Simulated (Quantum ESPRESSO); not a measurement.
# 1T-PbI2, 1 layer: a series in biaxial strain, part 4 of 9

What law, if any, do the results for 1T-PbI2, 1 layer follow against biaxial strain?

Quantum ESPRESSO 7.5; plane-wave DFT, PBE, GBRV ultrasoft pseudopotentials.

So far. Step 2 (Relaxing cell and ions of the reference):  The last row is no step: it is a fresh SCF in the final cell with a new plane-wave basis, -0 meV from the row before. Step 3 (Relaxing the ions, -4 %): The relaxation lowers the energy by 13 meV an atom.

## 6. Bands along a path, -4 %

Bands along a path place the edges.

The input, m0.bands.in:

```
&control
  prefix = 'm0.bands'
  outdir = './out'
  pseudo_dir = './pseudo'
  calculation = 'bands'
/
&system
  ibrav = 0
  nat = 3
  ntyp = 2
  ecutwfc = 40
  ecutrho = 200
  occupations = 'smearing'
  smearing = 'fd'
  degauss = 0.002
  nbnd = 20
/
&electrons
  conv_thr = 1e-07
  mixing_beta = 0.4
  electron_maxstep = 120
  mixing_mode = 'plain'
/
ATOMIC_SPECIES
  I   126.9045  i_pbe_v1.uspp.F.UPF
  Pb  207.2000  pb_pbe_v1.uspp.F.UPF
CELL_PARAMETERS angstrom
  4.47883271424000 0.00000000000000 0.00000000000000
  -2.23941635712000 3.87878291040000 0.00000000000000
  0.00000000000000 0.00000000000000 16.78885438200000
ATOMIC_POSITIONS crystal
  I   0.666666666700 0.333333333300 0.383012229900
  Pb  0.000000000000 0.000000000000 0.500000000000
  I   0.333333333300 0.666666666700 0.616987770100
K_POINTS crystal_b
4
  0.0000000000 0.0000000000 0.0000000000 12
  0.5000000000 0.0000000000 0.0000000000 12
  0.3333333333 0.3333333333 0.0000000000 12
  0.0000000000 0.0000000000 0.0000000000 1
```

Run with:

```
$ cp -r out/m0.scf.save out/m0.bands.save
$ cp out/m0.scf.xml out/m0.bands.xml
$ OMP_NUM_THREADS=1 mpirun -n 4 pw.x -nk 4 -in m0.bands.in > m0.bands.out
```

Log:

```text
[banner, memory and clock lines left out]
Program PWSCF v.7.5 starts

          URL

     Atomic positions and unit cell read from directory:
     ./out/m0.bands.save/

     Message from routine setup:
     using ibrav=0 with symmetry is DISCOURAGED, use correct ibrav instead

     G-vector sticks info

     bravais-lattice index     =            0
     lattice parameter (alat)  =       8.4638  a.u.
     unit-cell volume          =    1968.2397 (a.u.)^3
     number of atoms/cell      =            3
     number of atomic types    =            2
     number of electrons       =        28.00
     number of Kohn-Sham states=           20
     kinetic-energy cutoff     =      40.0000  Ry
     charge density cutoff     =     200.0000  Ry
     Exchange-correlation= SLA  PW   PBE  PBE
                           (   1   4   3   4   0   0   0)

     celldm(1)=   8.463767  celldm(2)=   0.000000  celldm(3)=   0.000000
     celldm(4)=   0.000000  celldm(5)=   0.000000  celldm(6)=   0.000000

     crystal axes: (cart. coord. in units of alat)
               a(1) = (   1.000000   0.000000   0.000000 )
               a(2) = (  -0.500000   0.866025   0.000000 )
               a(3) = (   0.000000   0.000000   3.748489 )

     reciprocal axes: (cart. coord. in units 2 pi/alat)
               b(1) = (  1.000000  0.577350 -0.000000 )
               b(2) = (  0.000000  1.154701  0.000000 )
               b(3) = (  0.000000 -0.000000  0.266774 )

     PseudoPot. # 1 for I  read from file:
     ./pseudo/i_pbe_v1.uspp.F.UPF
     Pseudo is Ultrasoft + core correction, Zval =  7.0
     Generated by new atomic code, or converted to UPF format
     Using radial grid of  893 points,  6 beta functions with:
                l(1) =   0
                l(2) =   0
                l(3) =   1
                l(4) =   1
                l(5) =   2
                l(6) =   2
     Q(r) pseudized with  8 coefficients,  rinner =    1.500   1.500   1.500
                                                       1.500   1.500

     PseudoPot. # 2 for Pb read from file:
     ./pseudo/pb_pbe_v1.uspp.F.UPF
     Pseudo is Ultrasoft + core correction, Zval = 14.0
     Generated by new atomic code, or converted to UPF format
     Using radial grid of  899 points,  6 beta functions with:
                l(1) =   0
                l(2) =   0
                l(3) =   1
                l(4) =   1
                l(5) =   2
                l(6) =   2
     Q(r) pseudized with  6 coefficients,  rinner =    1.000   1.000   1.000
                                                       1.000   1.000

     atomic species   valence    mass     pseudopotential
     I                 7.00   126.90450     I ( 1.00)
     Pb               14.00   207.20000     Pb( 1.00)

     12 Sym. Ops., with inversion, found

   Cartesian axes

     site n.     atom                  positions (alat units)
         1        I      tau(   1) = (   0.5000000   0.2886751   1.4357171  )
         2        Pb     tau(   2) = (   0.0000000   0.0000000   1.8742444  )
         3        I      tau(   3) = (  -0.0000000   0.5773503   2.3127718  )

     number of k points=    37  Fermi-Dirac smearing, width (Ry)=  0.0020
                       cart. coord. in units 2pi/alat
        k(    1) = (   0.0000000   0.0000000   0.0000000), wk =   0.0540541
        k(    2) = (   0.0416667   0.0240563   0.0000000), wk =   0.0540541
        k(    3) = (   0.0833333   0.0481125   0.0000000), wk =   0.0540541
        k(    4) = (   0.1250000   0.0721688   0.0000000), wk =   0.0540541
        k(    5) = (   0.1666667   0.0962250   0.0000000), wk =   0.0540541
        k(    6) = (   0.2083333   0.1202813   0.0000000), wk =   0.0540541
        k(    7) = (   0.2500000   0.1443376   0.0000000), wk =   0.0540541
        k(    8) = (   0.2916667   0.1683938   0.0000000), wk =   0.0540541
        k(    9) = (   0.3333333   0.1924501   0.0000000), wk =   0.0540541
        k(   10) = (   0.3750000   0.2165064   0.0000000), wk =   0.0540541
        k(   11) = (   0.4166667   0.2405626   0.0000000), wk =   0.0540541
        k(   12) = (   0.4583333   0.2646189   0.0000000), wk =   0.0540541
        k(   13) = (   0.5000000   0.2886751   0.0000000), wk =   0.0540541
        k(   14) = (   0.4861111   0.3127314   0.0000000), wk =   0.0540541
        k(   15) = (   0.4722222   0.3367877   0.0000000), wk =   0.0540541
        k(   16) = (   0.4583333   0.3608439   0.0000000), wk =   0.0540541
        k(   17) = (   0.4444444   0.3849002   0.0000000), wk =   0.0540541
        k(   18) = (   0.4305556   0.4089564   0.0000000), wk =   0.0540541
        k(   19) = (   0.4166667   0.4330127   0.0000000), wk =   0.0540541
        k(   20) = (   0.4027778   0.4570690   0.0000000), wk =   0.0540541
        k(   21) = (   0.3888889   0.4811252   0.0000000), wk =   0.0540541
        k(   22) = (   0.3750000   0.5051815   0.0000000), wk =   0.0540541
        k(   23) = (   0.3611111   0.5292377   0.0000000), wk =   0.0540541
        k(   24) = (   0.3472222   0.5532940   0.0000000), wk =   0.0540541
        k(   25) = (   0.3333333   0.5773503   0.0000000), wk =   0.0540541
        k(   26) = (   0.3055556   0.5292377   0.0000000), wk =   0.0540541
        k(   27) = (   0.2777778   0.4811252   0.0000000), wk =   0.0540541
        k(   28) = (   0.2500000   0.4330127   0.0000000), wk =   0.0540541
        k(   29) = (   0.2222222   0.3849002   0.0000000), wk =   0.0540541
        k(   30) = (   0.1944444   0.3367877   0.0000000), wk =   0.0540541
        k(   31) = (   0.1666667   0.2886751   0.0000000), wk =   0.0540541
        k(   32) = (   0.1388889   0.2405626   0.0000000), wk =   0.0540541
        k(   33) = (   0.1111111   0.1924501   0.0000000), wk =   0.0540541
        k(   34) = (   0.0833333   0.1443376   0.0000000), wk =   0.0540541
        k(   35) = (   0.0555556   0.0962250   0.0000000), wk =   0.0540541
        k(   36) = (   0.0277778   0.0481125   0.0000000), wk =   0.0540541
        k(   37) = (   0.0000000   0.0000000   0.0000000), wk =   0.0540541

     Dense  grid:    93785 G-vectors     FFT dimensions: (  40,  40, 144)

     Smooth grid:    67207 G-vectors     FFT dimensions: (  36,  36, 128)

     Check: negative core charge=   -0.000004

     The potential is recalculated from file :
     ./out/m0.bands.save/charge-density

     negative rho (up, down):  1.657E-02 0.000E+00
     Starting wfcs are   17 randomized atomic wfcs +    3 random wfcs

     Band Structure Calculation
     Davidson diagonalization with overlap

     ethr =  3.57E-10,  avg # of iterations = 79.5

     End of band structure calculation

          k = 0.0000 0.0000 0.0000 (  8469 PWs)   bands (ev):

[...]
k = 0.2083 0.1203 0.0000 (  8421 PWs)   bands (ev):

   -17.9945 -17.9763 -17.9651 -17.9581 -17.9556 -13.6646 -13.2608  -8.8701
    -3.8517  -3.4209  -3.0769  -3.0587  -2.4934  -2.0422   1.1341   1.8326
     1.8380   3.9617   4.1369   4.5868

          k = 0.2500 0.1443 0.0000 (  8431 PWs)   bands (ev):

   -17.9987 -17.9736 -17.9671 -17.9581 -17.9535 -13.5936 -13.2240  -8.9209
    -4.1036  -3.5687  -3.1857  -3.0490  -2.5259  -2.1445   1.1452   1.8891
     1.9856   4.0816   4.1681   4.5248

          k = 0.2917 0.1684 0.0000 (  8397 PWs)   bands (ev):

   -18.0031 -17.9713 -17.9688 -17.9577 -17.9514 -13.5176 -13.1888  -8.9784
    -4.3325  -3.6990  -3.2868  -3.0220  -2.5604  -2.2758   1.1643   1.9312
     2.0567   4.0059   4.2979   4.6675

          k = 0.3333 0.1925 0.0000 (  8413 PWs)   bands (ev):

   -18.0073 -17.9702 -17.9695 -17.9569 -17.9494 -13.4408 -13.1583  -9.0384
    -4.5308  -3.7959  -3.3753  -2.9990  -2.5936  -2.4104   1.1836   1.9587
     2.0644   3.8682   4.5084   4.8900

          k = 0.3750 0.2165 0.0000 (  8391 PWs)   bands (ev):

   -18.0111 -17.9713 -17.9684 -17.9558 -17.9477 -13.3683 -13.1359  -9.0953
    -4.6918  -3.8582  -3.4476  -2.9935  -2.6224  -2.5233   1.1977   1.9744
     2.0378   3.7473   4.7581   5.1363

          k = 0.4167 0.2406 0.0000 (  8380 PWs)   bands (ev):

   -18.0140 -17.9722 -17.9678 -17.9547 -17.9464 -13.3058 -13.1234  -9.1423
    -4.8104  -3.8914  -3.5011  -3.0113  -2.6447  -2.5961   1.2057   1.9820
     2.0026   3.6554   5.0403   5.3801

          k = 0.4583 0.2646 0.0000 (  8372 PWs)   bands (ev):

   -18.0159 -17.9727 -17.9675 -17.9539 -17.9456 -13.2610 -13.1202  -9.1735
    -4.8831  -3.9049  -3.5340  -3.0391  -2.6587  -2.6298   1.2090   1.9758
     1.9850   3.5979   5.3473   5.5897

          k = 0.5000 0.2887 0.0000 (  8374 PWs)   bands (ev):

   -18.0165 -17.9728 -17.9674 -17.9536 -17.9453 -13.2439 -13.1207  -9.1844
    -4.9076  -3.9080  -3.5450  -3.0523  -2.6634  -2.6386   1.2098   1.9661
     1.9857   3.5784   5.6148   5.6608

          k = 0.4861 0.3127 0.0000 (  8388 PWs)   bands (ev):

   -18.0163 -17.9727 -17.9676 -17.9537 -17.9453 -13.2426 -13.1202  -9.1849
    -4.9036  -3.9086  -3.5703  -3.0497  -2.6761  -2.6203   1.2254   1.9713
     1.9762   3.5952   5.6190   5.6658

          k = 0.4722 0.3368 0.0000 (  8392 PWs)   bands (ev):

   -18.0156 -17.9724 -17.9684 -17.9539 -17.9454 -13.2388 -13.1187  -9.1865
    -4.8917  -3.9108  -3.6380  -3.0434  -2.7123  -2.5721   1.2697   1.9491
     1.9876   3.6456   5.6313   5.6788

          k = 0.4583 0.3608 0.0000 (  8398 PWs)   bands (ev):

   -18.0146 -17.9719 -17.9696 -17.9544 -17.9454 -13.2325 -13.1165  -9.1891
    -4.8719  -3.9157  -3.7324  -3.0351  -2.7670  -2.5084   1.3354   1.9087
     2.0163   3.7294   5.6513   5.6965

          k = 0.4444 0.3849 0.0000 (  8406 PWs)   bands (ev):

   -18.0131 -17.9713 -17.9712 -17.9549 -17.9455 -13.2241 -13.1136  -9.1926
    -4.8444  -3.9253  -3.8393  -3.0258  -2.8330  -2.4426   1.4119   1.8604
     2.0596   3.8465   5.6777   5.7166

          k = 0.4306 0.4090 0.0000 (  8394 PWs)   bands (ev):

   -18.0113 -17.9734 -17.9704 -17.9556 -17.9456 -13.2137 -13.1105  -9.1971
    -4.8095  -3.9491  -3.9422  -3.0161  -2.9017  -2.3838   1.4877   1.8101
     2.1186   3.9959   5.7090   5.7370

          k = 0.4167 0.4330 0.0000 (  8382 PWs)   bands (ev):

   -18.0091 -17.9759 -17.9694 -17.9564 -17.9457 -13.2017 -13.1075  -9.2023
    -4.7673  -4.0551  -3.9689  -3.0068  -2.9648  -2.3373   1.5533   1.7633
     2.1919   4.1764   5.7426   5.7548

          k = 0.4028 0.4571 0.0000 (  8390 PWs)   bands (ev):

   -18.0068 -17.9786 -17.9683 -17.9573 -17.9458 -13.1885 -13.1051  -9.2081
    -4.7184  -4.1529  -4.0075  -3.0155  -2.9988  -2.3051   1.6041   1.7236
     2.2728   4.3854   5.7657   5.7745

          k = 0.3889 0.4811 0.0000 (  8380 PWs)   bands (ev):

   -18.0042 -17.9814 -17.9671 -17.9582 -17.9459 -13.1746 -13.1038  -9.2140
    -4.6635  -4.2394  -4.0577  -3.0495  -2.9936  -2.2866   1.6399   1.6937
     2.3518   4.6185   5.7652   5.7904

          k = 0.3750 0.5052 0.0000 (  8392 PWs)   bands (ev):

   -18.0015 -17.9844 -17.9658 -17.9592 -17.9460 -13.1604 -13.1043  -9.2197
    -4.6034  -4.3124  -4.1166  -3.0658  -2.9928  -2.2794   1.6625   1.6742
     2.4193   4.8673   5.7501   5.7776

          k = 0.3611 0.5292 0.0000 (  8400 PWs)   bands (ev):

   -17.9987 -17.9875 -17.9646 -17.9603 -17.9461 -13.1465 -13.1071  -9.2246
    -4.5405  -4.3705  -4.1786  -3.0663  -2.9983  -2.2794   1.6648   1.6739
     2.4686   5.1134   5.7249   5.7751

          k = 0.3472 0.5533 0.0000 (  8390 PWs)   bands (ev):

   -17.9960 -17.9904 -17.9634 -17.9613 -17.9462 -13.1335 -13.1127  -9.2281
    -4.4801  -4.4131  -4.2336  -3.0540  -3.0113  -2.2823   1.6642   1.6761
     2.4973   5.3104   5.7153   5.7805

          k = 0.3333 0.5774 0.0000 (  8394 PWs)   bands (ev):

   -17.9932 -17.9932 -17.9623 -17.9623 -17.9462 -13.1217 -13.1217  -9.2294
    -4.4400  -4.4400  -4.2599  -3.0325  -3.0325  -2.2840   1.6705   1.6705
     2.5063   5.3790   5.7585   5.7585

          k = 0.3056 0.5292 0.0000 (  8400 PWs)   bands (ev):

   -17.9981 -17.9880 -17.9642 -17.9607 -17.9461 -13.1517 -13.1042  -9.2228
    -4.4735  -4.4486  -4.1616  -3.0943  -2.9741  -2.2739   1.6435   1.6940
     2.4778   5.2676   5.5413   5.7313

          k = 0.2778 0.4811 0.0000 (  8388 PWs)   bands (ev):

   -18.0016 -17.9834 -17.9658 -17.9598 -17.9461 -13.1992 -13.0972  -9.2006
    -4.5171  -4.4050  -3.9915  -3.1607  -2.9119  -2.2430   1.6101   1.7164
     2.4108   5.1035   5.2332   5.5265

          k = 0.2500 0.4330 0.0000 (  8389 PWs)   bands (ev):

   -18.0035 -17.9797 -17.9670 -17.9595 -17.9463 -13.2638 -13.1027  -9.1609
    -4.5053  -4.3242  -3.8103  -3.1986  -2.8600  -2.1982   1.5871   1.7207
     2.3250   4.9410   4.9443   5.3146

          k = 0.2222 0.3849 0.0000 (  8409 PWs)   bands (ev):

   -18.0035 -17.9770 -17.9676 -17.9596 -17.9472 -13.3425 -13.1211  -9.1057
    -4.4267  -4.2229  -3.6338  -3.1797  -2.8250  -2.1478   1.5828   1.6958
     2.2328   4.7021   4.7707   5.1691

          k = 0.1944 0.3368 0.0000 (  8437 PWs)   bands (ev):

   -18.0020 -17.9755 -17.9676 -17.9597 -17.9488 -13.4304 -13.1508  -9.0404
    -4.2801  -4.1101  -3.4757  -3.0932  -2.8052  -2.0967   1.5879   1.6391
     2.1441   4.5271   4.5652   5.0071

          k = 0.1667 0.2887 0.0000 (  8447 PWs)   bands (ev):

   -17.9992 -17.9754 -17.9670 -17.9596 -17.9510 -13.5216 -13.1890  -8.9721
    -4.0701  -3.9803  -3.3511  -2.9543  -2.7892  -2.0476   1.5592   1.5752
     2.0655   4.3463   4.3966   4.8004

          k = 0.1389 0.2406 0.0000 (  8425 PWs)   bands (ev):

   -17.9957 -17.9765 -17.9657 -17.9592 -17.9536 -13.6098 -13.2316  -8.9077
    -3.8200  -3.8068  -3.2733  -2.7965  -2.7615  -2.0032   1.4750   1.5161
     1.9875   4.1336   4.2601   4.7470

          k = 0.1111 0.1925 0.0000 (  8435 PWs)   bands (ev):

   -17.9921 -17.9784 -17.9638 -17.9588 -17.9560 -13.6895 -13.2743  -8.8527
    -3.6194  -3.5104  -3.2387  -2.7155  -2.6553  -1.9739   1.3980   1.4146
     1.8853   3.9374   4.1285   4.8593

          k = 0.0833 0.1443 0.0000 (  8429 PWs)   bands (ev):

   -17.9890 -17.9807 -17.9617 -17.9587 -17.9577 -13.7562 -13.3127  -8.8100
    -3.3786  -3.2936  -3.1434  -2.6588  -2.5518  -1.9842   1.2159   1.4061
     1.7635   3.7624   4.0388   5.0730

          k = 0.0556 0.0962 0.0000 (  8449 PWs)   bands (ev):

   -17.9867 -17.9828 -17.9599 -17.9596 -17.9577 -13.8062 -13.3430  -8.7803
    -3.2866  -3.1090  -2.8832  -2.5948  -2.4879  -2.0626   0.9872   1.4583
     1.6607   3.6126   3.9876   4.8809

          k = 0.0278 0.0481 0.0000 (  8437 PWs)   bands (ev):

   -17.9853 -17.9843 -17.9608 -17.9581 -17.9576 -13.8372 -13.3625  -8.7630
    -3.2981  -2.8389  -2.7170  -2.5063  -2.4557  -2.2106   0.7840   1.5381
     1.5982   3.5003   3.9606   4.7073

          k = 0.0000 0.0000 0.0000 (  8469 PWs)   bands (ev):

   -17.9848 -17.9848 -17.9611 -17.9575 -17.9575 -13.8477 -13.3692  -8.7574
    -3.3030  -2.6762  -2.6762  -2.4500  -2.4500  -2.3281   0.7012   1.5777
     1.5777   3.4558   3.9519   4.6391

     XML data file, pseudopotentials, collected wavefunctions

                                        0.00s GPU  (     696 calls)
```

The job ended after 40 s (4 MPI ranks of Arm Neoverse V1, shared host; peak memory 0.38 GiB; 2.7 min of CPU time).

This step gave:

- valence top, on the run's zero: -1.974 eV
- conduction bottom, on the run's zero: 0.7012 eV
- gap by band count: 2.675 eV

Band numbers count within the set of bands kept for display. Electronic bands along the path, in eV, zero at the highest filled level of the SCF mesh; v1 is the highest filled band, c1 the lowest empty one:

```
  point     v4     v3     v2     v1    c1    c2    c3    c4
      Γ  -0.68  -0.46  -0.46  -0.34  2.69  3.57  3.57  5.45
halfway  -1.19  -1.06  -0.53  -0.15  3.14  3.88  3.98  6.07
      M  -1.55  -1.06  -0.67  -0.65  3.20  3.96  3.98  5.57
halfway  -1.98  -1.01  -0.97  -0.34  3.55  3.76  4.18  6.17
      K  -2.27  -1.04  -1.04  -0.29  3.66  3.66  4.50  7.37
halfway  -1.36  -0.96  -0.80  -0.06  3.55  3.57  4.06  6.34
      Γ  -0.68  -0.46  -0.46  -0.34  2.69  3.57  3.57  5.45
```

Along this path the valence top lies between K and Γ and the conduction bottom at Γ.

[end of part 4 of 9]

[Logs are printed without paths, hosts, clocks, repeated set-up lines and the standing remarks that a program may print on its own settings, such as how far it seeks lower states.]

[Hosts, paths, dates, database ids (printed as entryN), source tags and the programs' standing remarks are cut or masked in the printed files.]

[Maps of the electrostatic potential energy from the unnamed code leave out the sawtooth potential of an applied field or a dipole correction, so their vacuum need not be flat; planar profiles and work functions include it.]
